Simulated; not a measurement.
# Simulated STM of Co(0001)-(2x2)-H, hcp site, part 2 of 2

Wanted: filled- and empty-state images of Co(0001)-(2x2)-H, hcp site.

Plane-wave DFT, PBE, built-in PAW (the session's first sound run).

So far, work function, upper face (eV): step 2 (relaxation) 4.92.

## 3. Images and spectra (continued)

Band density in the ca plane at fractional y = 0.333, with atoms of Co and H within 0.2 Å of it.

Ten steps, logarithmic in the rise over the least value, from '0' (0.00 Å⁻³) to '9' (0.17 Å⁻³), each cell a mean:
```
12345421111112354211222110000000000000000000
12479631011113697311111110000000000000000000
12479621011113687311111110000000000000000000
12244311111111343211222110000000000000000000
11222111233111111112332110000000000000000000
11122111233211111112332110000000000000000000
11233211122111233111222111000000000000000000
11367521111112576311112321000000000000000000
11379720000013798411112432000000000000000000
11357521111112575311112321000000000000000000
11223211122111232111222111000000000000000000
11121111233211111112332110000000000000000000
11222111233111121112332110000000000000000000
```
Columns run along c (16.0 Å, from fractional 0.29 to 0.97 of the cell), rows up along a (5.0 Å). Atoms in or near the plane, at fractional coordinates: Co at (0.36, 0.33), Co at (0.36, 0.83), Co at (0.53, 0.33), Co at (0.53, 0.83), H at (0.65, 0.33).

Band density in the ca plane at fractional y = 0.333, with atoms of Co and H within 0.2 Å of it.

Ten steps, logarithmic in the rise over the least value, from '0' (0.0 Å⁻³) to '9' (1.4 Å⁻³), each cell a mean:
```
11345421111101353111111100000000000000000000
12479731000012586310111100000000000000000000
12479631000012586211111100000000000000000000
11244421111101243111111100000000000000000000
01121111223210111111222100000000000000000000
01111111233210111012222100000000000000000000
01233311122101232111111100000000000000000000
11367621011002475211111110000000000000000000
12389720000013697310001210000000000000000000
11357521111001465211111110000000000000000000
01222211122101232111221100000000000000000000
01111111233210111012222100000000000000000000
11122111223210121111222100000000000000000000
```
Columns run along c (16.0 Å, from fractional 0.29 to 0.97 of the cell), rows up along a (5.0 Å). Atoms in or near the plane, at fractional coordinates: Co at (0.36, 0.33), Co at (0.36, 0.83), Co at (0.53, 0.33), Co at (0.53, 0.83), H at (0.65, 0.33).

By hand: a state at energy E under a flat barrier decays with κ = 0.512 √(barrier in eV) Å⁻¹. For the window at +0.1 V the mean barrier is 4.91 − (+0.05) = 4.86 eV, so κ = 1.13 Å⁻¹ for states at the zone centre; the fit gives 1.18 Å⁻¹. It is larger, as for states with momentum along the surface, which decay faster.

Over the biases and setpoints the corrugation runs from 0.041 to 0.19 Å.

## 4. The same run with other settings

A run with a changed input: it repeats the earlier run that gave the images with kpoints.mp_grid.grid from [18, 18, 1] to [4, 4, 1]; its output block differs too.

input.yaml reads:

```yaml
crystal:
  lattice:
    - [5.02, 0.0, 0.0]
    - [2.51, 4.347447527, 0.0]
    - [0.0, 0.0, 23.7876109241]
  atoms:
    - { symbol: Co, position: [0.3333333333, 0.3333333333, 0.3573288645], spin: 1.7 }
    - { symbol: Co, position: [0.3333333333, 0.8333333333, 0.3573288645], spin: 1.7 }
    - { symbol: Co, position: [0.8333333333, 0.3333333333, 0.3573288645], spin: 1.7 }
    - { symbol: Co, position: [0.8333333333, 0.8333333333, 0.3573288645], spin: 1.7 }
    - { symbol: Co, position: [0.0, 0.0, 0.4429032421], spin: 1.7 }
    - { symbol: Co, position: [0.0, 0.5, 0.4429032421], spin: 1.7 }
    - { symbol: Co, position: [0.5, 0.0, 0.4429032421], spin: 1.7 }
    - { symbol: Co, position: [0.5, 0.5, 0.4429032421], spin: 1.7 }
    - { symbol: Co, position: [0.3333333333, 0.3333333333, 0.5286493216], spin: 1.7 }
    - { symbol: Co, position: [0.3337369433, 0.8331315284, 0.5288781121], spin: 1.7 }
    - { symbol: Co, position: [0.8331315284, 0.3337369433, 0.5288781121], spin: 1.7 }
    - { symbol: Co, position: [0.8331315284, 0.8331315284, 0.5288781121], spin: 1.7 }
    - { symbol: Co, position: [0.0, 0.0, 0.6102160194], spin: 1.7 }
    - { symbol: Co, position: [-0.0029887519, 0.5014943759, 0.6113269656], spin: 1.7 }
    - { symbol: Co, position: [0.5014943759, -0.0029887519, 0.6113269656], spin: 1.7 }
    - { symbol: Co, position: [0.5014943759, 0.5014943759, 0.6113269656], spin: 1.7 }
    - { symbol: H, position: [0.3333333333, 0.3333333333, 0.6512181472] }
magnetization:
  spin_polarized: true
kpoints:
  mp_grid: { grid: [4, 4, 1] }
hamiltonian:
  xc: pbe
scf:
  occupations: { method: fermi_dirac, width: 0.05 }
  convergence: { dr2_threshold: 1.0e-09 }
  n_extra_bands: 33
efield:
  axis: 3
  dipole_correction: true
  ramp_position: 0.97
  ramp_width: 0.06
output:
  band_densities: [{ e_range: [-0.5, 0] }, { e_range: [0, 0.5] }]
  write_potential: true
  write_density: true
  volumetric_format: npy
basis:
  ecutwfc: "600 eV"
```

Launch:

```
$ dft run input.yaml --threads 4 --pin off --max-ram 12288MiB --backend cpu --events-out ev --progress --plain --runs-dir out
```

It took 90 s on 4 threads of Arm Neoverse V1, shared host; peak memory 3.4 GiB.

```csv
quantity,this run,earlier run,difference
"work function, upper face (eV)",4.931,4.909,0.023
"work function, lower face (eV)",5.034,4.994,0.040
dipole along the normal (e·Å),0.01241,0.01026,0.0021
total moment (μB),27.50,27.10,0.40
decay constant at -0.5 V (Å⁻¹),1.218,1.210,0.0074
"corrugation at -0.5 V, setpoint from 2.5 Å (Å)",0.03629,0.07097,-0.035
"corrugation at -0.5 V, setpoint from 2.5 Å, polarised tip (Å)",0.05661,0.06249,-0.0059
decay constant at +0.5 V (Å⁻¹),1.209,1.201,0.0077
"corrugation at +0.5 V, setpoint from 2.5 Å (Å)",0.1462,0.07259,0.074
```

What moves beyond 0.01 in its unit (for the dipole 0.5 % and 5e-5 e·Å, for corrugations under 0.1 Å a tenth of their size): dipole along the normal (+0.00215 e·Å), total moment (+0.4 μB), corrugation at +0.5 V, setpoint from 2.5 Å (+0.0736 Å), corrugation at -0.5 V, setpoint from 2.5 Å (-0.0347 Å) and work function, lower face (+0.0405 eV), among others.

The change shows in the results, which are not taken further.

## 5. A changed input: basis.xc_grid = 4

Another changed input: it repeats the earlier run that gave the images with basis.xc_grid to 4; its output block differs too.

input.yaml: that of step 4 with these lines changed.

```diff
@@ -26,3 +26,3 @@
 kpoints:
-  mp_grid: { grid: [4, 4, 1] }
+  mp_grid: { grid: [18, 18, 1] }
 hamiltonian:
@@ -45 +45,2 @@
   ecutwfc: "600 eV"
+  xc_grid: 4
```

Run time: 16 min. Hardware: 4 threads; peak memory 8.6 GiB; 61 min of CPU time.

This step gave:

- decay constant at -0.5 V: 1.209 Å⁻¹
- decay constant at +0.5 V: 1.199 Å⁻¹
- step between the vacuum levels: -0.08505 eV

Tip height over the top atom over a1 and a2. Constant current at the density 6.928e-05 e/Å^3, sample bias -0.5 V.

Ten even steps from '0' (2.475 Å) to '9' (2.546 Å):
```
00001122344444432211000
00001223445555544322100
00001233456677665433210
00001234566778776654321
10000123567888888765321
10000123467899999876432
21000012456899999986542
21000012346789999987643
32100001245678999987654
32110001234578899988754
43211111223457789987754
43222112223345678887654
43222222222334566776654
33222233222223445666544
32222233322222234455443
21111223332211122334332
11001122332110011223322
10000012222110000112221
10000011222210000001111
00000001222211000000000
00000001222221100000000
00000011233332211000000
00001112334443322110000
```
Columns: a1 from 0 to 0.978; rows upwards: a2 from 0 to 0.978.

Tip height over the top atom over a1 and a2. Constant current at the density 5.925e-05 e/Å^3, sample bias -0.5 V, tip polarisation 0.4 along the up spin.

Ten even steps from '_' (2.473 Å) to '@' (2.535 Å):
```
__________....::--==++++++++==--::....________
________....::--==++++******++++==--::....____
________....::--==++****####****++==--::....__
__________..::--==++**##%%%%%%##**++==--::..__
__________..::--==++####%%%%%%%%####++==--::..
..__________..--==++##%%%%@@@@@@%%%%##++==--..
::..________..::==++**##%%@@@@@@@@%%##**++==::
--::..______..::--++**##%%@@@@@@@@@@%%##**++--
==--::......::::--==++**%%%%@@@@@@@@%%%%**++==
++==------::------==++**##%%%%@@@@@@%%%%##**++
++==================++++**##%%%%%%%%%%%%##**++
++++++++++++++++++++++++++****####%%####****++
++++++++**######****++++++++++****####****++++
====++++**##%%%%####**++======++++++++++++++==
----==++**##%%%%%%##**++==------============--
::::----++**##%%%%%%##++==--::::::----------::
......::--++**##%%%%##++==--::......::::::::..
..____..::--++**######++==::..______..........
________..::--++******++==--..__________....__
__________..::--++++++++==--..________________
____________..--==++++++==--::..______________
____________..::--==++++====--::..____________
__________....::--==++++++++==--::..__________
```
Columns: a1 from 0 to 0.978; rows upwards: a2 from 0 to 0.978.

Tip height over the top atom over a1 and a2. Constant current at the density 7.720e-05 e/Å^3, sample bias +0.5 V.

Values in Å, 12 rows by 16 columns, each cell a mean:
```
2.458 2.458 2.460 2.465 2.476 2.492 2.507 2.520 2.524 2.520 2.508 2.491 2.476 2.466 2.460 2.458
2.459 2.458 2.460 2.465 2.474 2.487 2.502 2.516 2.524 2.525 2.519 2.507 2.492 2.479 2.468 2.461
2.467 2.463 2.463 2.467 2.476 2.488 2.500 2.514 2.523 2.528 2.527 2.520 2.509 2.497 2.483 2.473
2.485 2.477 2.473 2.474 2.481 2.493 2.504 2.515 2.523 2.528 2.529 2.527 2.522 2.514 2.504 2.493
2.507 2.499 2.492 2.490 2.493 2.501 2.510 2.519 2.524 2.528 2.529 2.529 2.528 2.525 2.520 2.513
2.521 2.517 2.512 2.509 2.509 2.513 2.517 2.523 2.525 2.525 2.525 2.524 2.524 2.524 2.525 2.524
2.520 2.522 2.523 2.523 2.523 2.523 2.524 2.523 2.522 2.519 2.515 2.512 2.511 2.512 2.515 2.518
2.505 2.511 2.518 2.524 2.528 2.529 2.528 2.522 2.516 2.509 2.503 2.497 2.494 2.494 2.496 2.500
2.482 2.489 2.499 2.511 2.521 2.528 2.528 2.522 2.512 2.500 2.490 2.482 2.478 2.476 2.477 2.479
2.466 2.470 2.479 2.491 2.506 2.519 2.525 2.522 2.513 2.497 2.483 2.472 2.466 2.464 2.464 2.464
2.459 2.460 2.465 2.475 2.491 2.508 2.519 2.523 2.517 2.502 2.487 2.472 2.463 2.460 2.458 2.458
2.458 2.458 2.460 2.467 2.480 2.498 2.512 2.522 2.522 2.512 2.498 2.480 2.467 2.461 2.458 2.458
```
Columns: a1 from 0 to 0.978; rows upwards: a2 from 0 to 0.978.

Tip height over the top atom over a1 and a2. Constant current at the density 6.556e-05 e/Å^3, sample bias +0.5 V, tip polarisation 0.4 along the up spin.

Ten even steps from '_' (2.45 Å) to '@' (2.56 Å):
```
____________..::--==++****++==--::..__________
____________..::--==++++**++++==--::..________
____________..::::--==++++++++==--::::..______
____________....::--==++++++++++==--::....____
____________..::::--====++++++++====--::::..__
....____......::::--====++++++++++====--::::..
::::........::::----====++++++++++++====----::
------::::::------====++++++++++++++++++====--
====================++++++++++++++++++++++++==
++++++++++++++++++++++++++++++++++++++++++++++
**************************++++++++++++++++****
****##################****++++++======++++++**
****####%%%%%%%%%%%%####**++++============++++
++****##%%@@@@@@@@%%%%##**++====----------====
==++**##%%@@@@@@@@@@%%##**++==----::::::::----
----==**##%%@@@@@@@@%%##**++==--::::::..::::::
..::--==**##%%@@@@@@%%##**++==--::............
....::--==**##%%@@@@%%##**++==::....__________
____..::--==**##%%%%%%##**++==::....__________
______..::--==**########**++==::..____________
________..::--==****####**++==--..____________
__________..::--++********++==--::..__________
__________....--==++******++==--::..__________
```
Columns: a1 from 0 to 0.978; rows upwards: a2 from 0 to 0.978.

```csv
quantity,this run,earlier run,difference
"work function, upper face (eV)",4.909,4.909,-5.3e-5
"work function, lower face (eV)",4.994,4.994,-8.6e-5
dipole along the normal (e·Å),0.01026,0.01026,-4.1e-6
total moment (μB),27.10,27.10,-5.0e-6
decay constant at -0.5 V (Å⁻¹),1.209,1.210,-0.0015
"corrugation at -0.5 V, setpoint from 2.5 Å (Å)",0.07092,0.07097,-4.6e-5
"corrugation at -0.5 V, setpoint from 2.5 Å, polarised tip (Å)",0.06245,0.06249,-3.3e-5
decay constant at +0.5 V (Å⁻¹),1.199,1.201,-0.0015
"corrugation at +0.5 V, setpoint from 2.5 Å (Å)",0.07281,0.07259,2.2e-4
```

Nothing in the table moves by 0.01 in its unit (for the dipole 0.5 % and 5e-5 e·Å).

## 6. Results

```yaml
work_function: 4.91 eV
filled_states_sample_bias_minus_0p1_v_setpoint_the_mean_density_at_2p5_a: corrugation 0.15 Å, highest over H
filled_states_sample_bias_minus_0p1_v_setpoint_the_mean_density_at_4_a: corrugation 0.054 Å, highest over H
filled_states_sample_bias_minus_0p5_v_setpoint_the_mean_density_at_2p5_a: corrugation 0.071 Å, highest 1.4 Å off the nearest upper atom (Co)
filled_states_sample_bias_minus_0p5_v_setpoint_the_mean_density_at_4_a: corrugation 0.041 Å, highest 1.4 Å off the nearest upper atom (Co)
filled_states_sample_bias_minus_1_v_setpoint_the_mean_density_at_2p5_a: corrugation 0.078 Å, highest 1.4 Å off the nearest upper atom (Co)
filled_states_sample_bias_minus_1_v_setpoint_the_mean_density_at_4_a: corrugation 0.044 Å, highest 1.4 Å off the nearest upper atom (Co)
empty_states_sample_bias_plus_0p1_v_setpoint_the_mean_density_at_2p5_a: corrugation 0.19 Å, highest over H
empty_states_sample_bias_plus_0p1_v_setpoint_the_mean_density_at_4_a: corrugation 0.094 Å, highest over H
empty_states_sample_bias_plus_0p5_v_setpoint_the_mean_density_at_2p5_a: corrugation 0.073 Å, highest over H
empty_states_sample_bias_plus_0p5_v_setpoint_the_mean_density_at_4_a: corrugation 0.054 Å, highest 1.4 Å off the nearest upper atom (Co)
empty_states_sample_bias_plus_1_v_setpoint_the_mean_density_at_2p5_a: corrugation 0.065 Å, highest 1.4 Å off the nearest upper atom (Co)
empty_states_sample_bias_plus_1_v_setpoint_the_mean_density_at_4_a: corrugation 0.054 Å, highest 1.4 Å off the nearest upper atom (Co)
```

In words: The bright spots lie over H or, by bias and height, over a site between the upper atoms in the filled states and over H or, by bias and height, over a site between the upper atoms in the empty states, with corrugations from 0.041 to 0.19 Å. Between 3 and 5 Å the density falls as exp(−2κz) with κ from 1.14 to 1.23 Å⁻¹, so the current drops by a factor of 9.8 to 12 per ångström. A spin-polarised tip changes the corrugation; over all biases run the largest change is from 0.073 to 0.12 Å. Windows of 0.1 eV or less hold few states of the mesh, so their images are sensitive to sampling. The Tersoff-Hamann model takes an s-wave tip and leaves out forces between tip and sample. Images nearer than 3 Å are at the edge of what it can describe. The in-plane cell was held at the value typed in, not relaxed. The magnetic order is the one reached from the typed start; other orders were not compared.

[Logs are printed without paths, hosts, clocks, repeated set-up lines and the standing remarks that a program may print on its own settings, such as how far it seeks lower states.]

[Hosts, paths, dates, database ids (printed as entryN), source tags and the programs' standing remarks are cut or masked in the printed files.]
